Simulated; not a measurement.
In doubt: masses and optical values from hybrid runs of this build are listed as unsure (in some of the runs), which bears on the screening that GW takes from such a start.

AlAs (honeycomb monolayer), computed twice by G0W0.

The cell holds 2 atoms: 1 Al and 1 As. Its edges and angles: a = 4.057 Å, b = 4.057 Å, c = 24.100 Å, α = 90.0°, β = 90.0°, γ = 120.0°. Vacuum lies along c.

```
Al As
1.0
     4.05714    0.00000    0.00000
    -2.02857    3.51359    0.00000
     0.00000    0.00000   24.10000
Al As
1 1
Direct
  0.33333 0.66667 0.49095
  0.66667 0.33333 0.50905
```

The structure was relaxed with PBE. The runs that relaxed it are not among those shown.

The first (start PBE, 6×6×1 mesh, 309 empty bands, screening to 54 eV, PAW set soft_1 files; 8 threads of Arm Neoverse V1, shared host) gave, on its mesh: starting gap 1.70 eV, G0W0 gap 3.14 eV, mean of 1 + 4πα/V (set by the cell height) 2.13, 53 s.

The second changes start from PBE to HSE06. What does it give?

It gave: starting gap 2.51 eV, G0W0 gap 3.70 eV, mean of 1 + 4πα/V (set by the cell height) 1.79, 2.9 min. The G0W0 gap moves by +0.56 eV, +0.81 eV from the start and −0.26 eV from the correction. Σc changes by −0.19 eV at the valence top and +0.21 eV at the conduction bottom, and Σx − Vxc between them by −0.65 eV.

Limits: not at the basis limit; coarse mesh for a sheet; no spin-orbit coupling.

[Paths, hosts, dates, memory and timing lines, banners, echoed tables and standing remarks are left out of the program output.]

[Logs are printed without paths, hosts, clocks, repeated set-up lines and the standing remarks that a program may print on its own settings, such as how far it seeks lower states.]

[Runs of the session that timed out or met a known fault of the program may be left out.]

[Cells called generated may have been cut or substituted from an entry of the Crystallography Open Database or the Materials Project.]

[Hosts, paths, dates, database ids (printed as entryN), source tags and the programs' standing remarks are cut or masked in the printed files.]
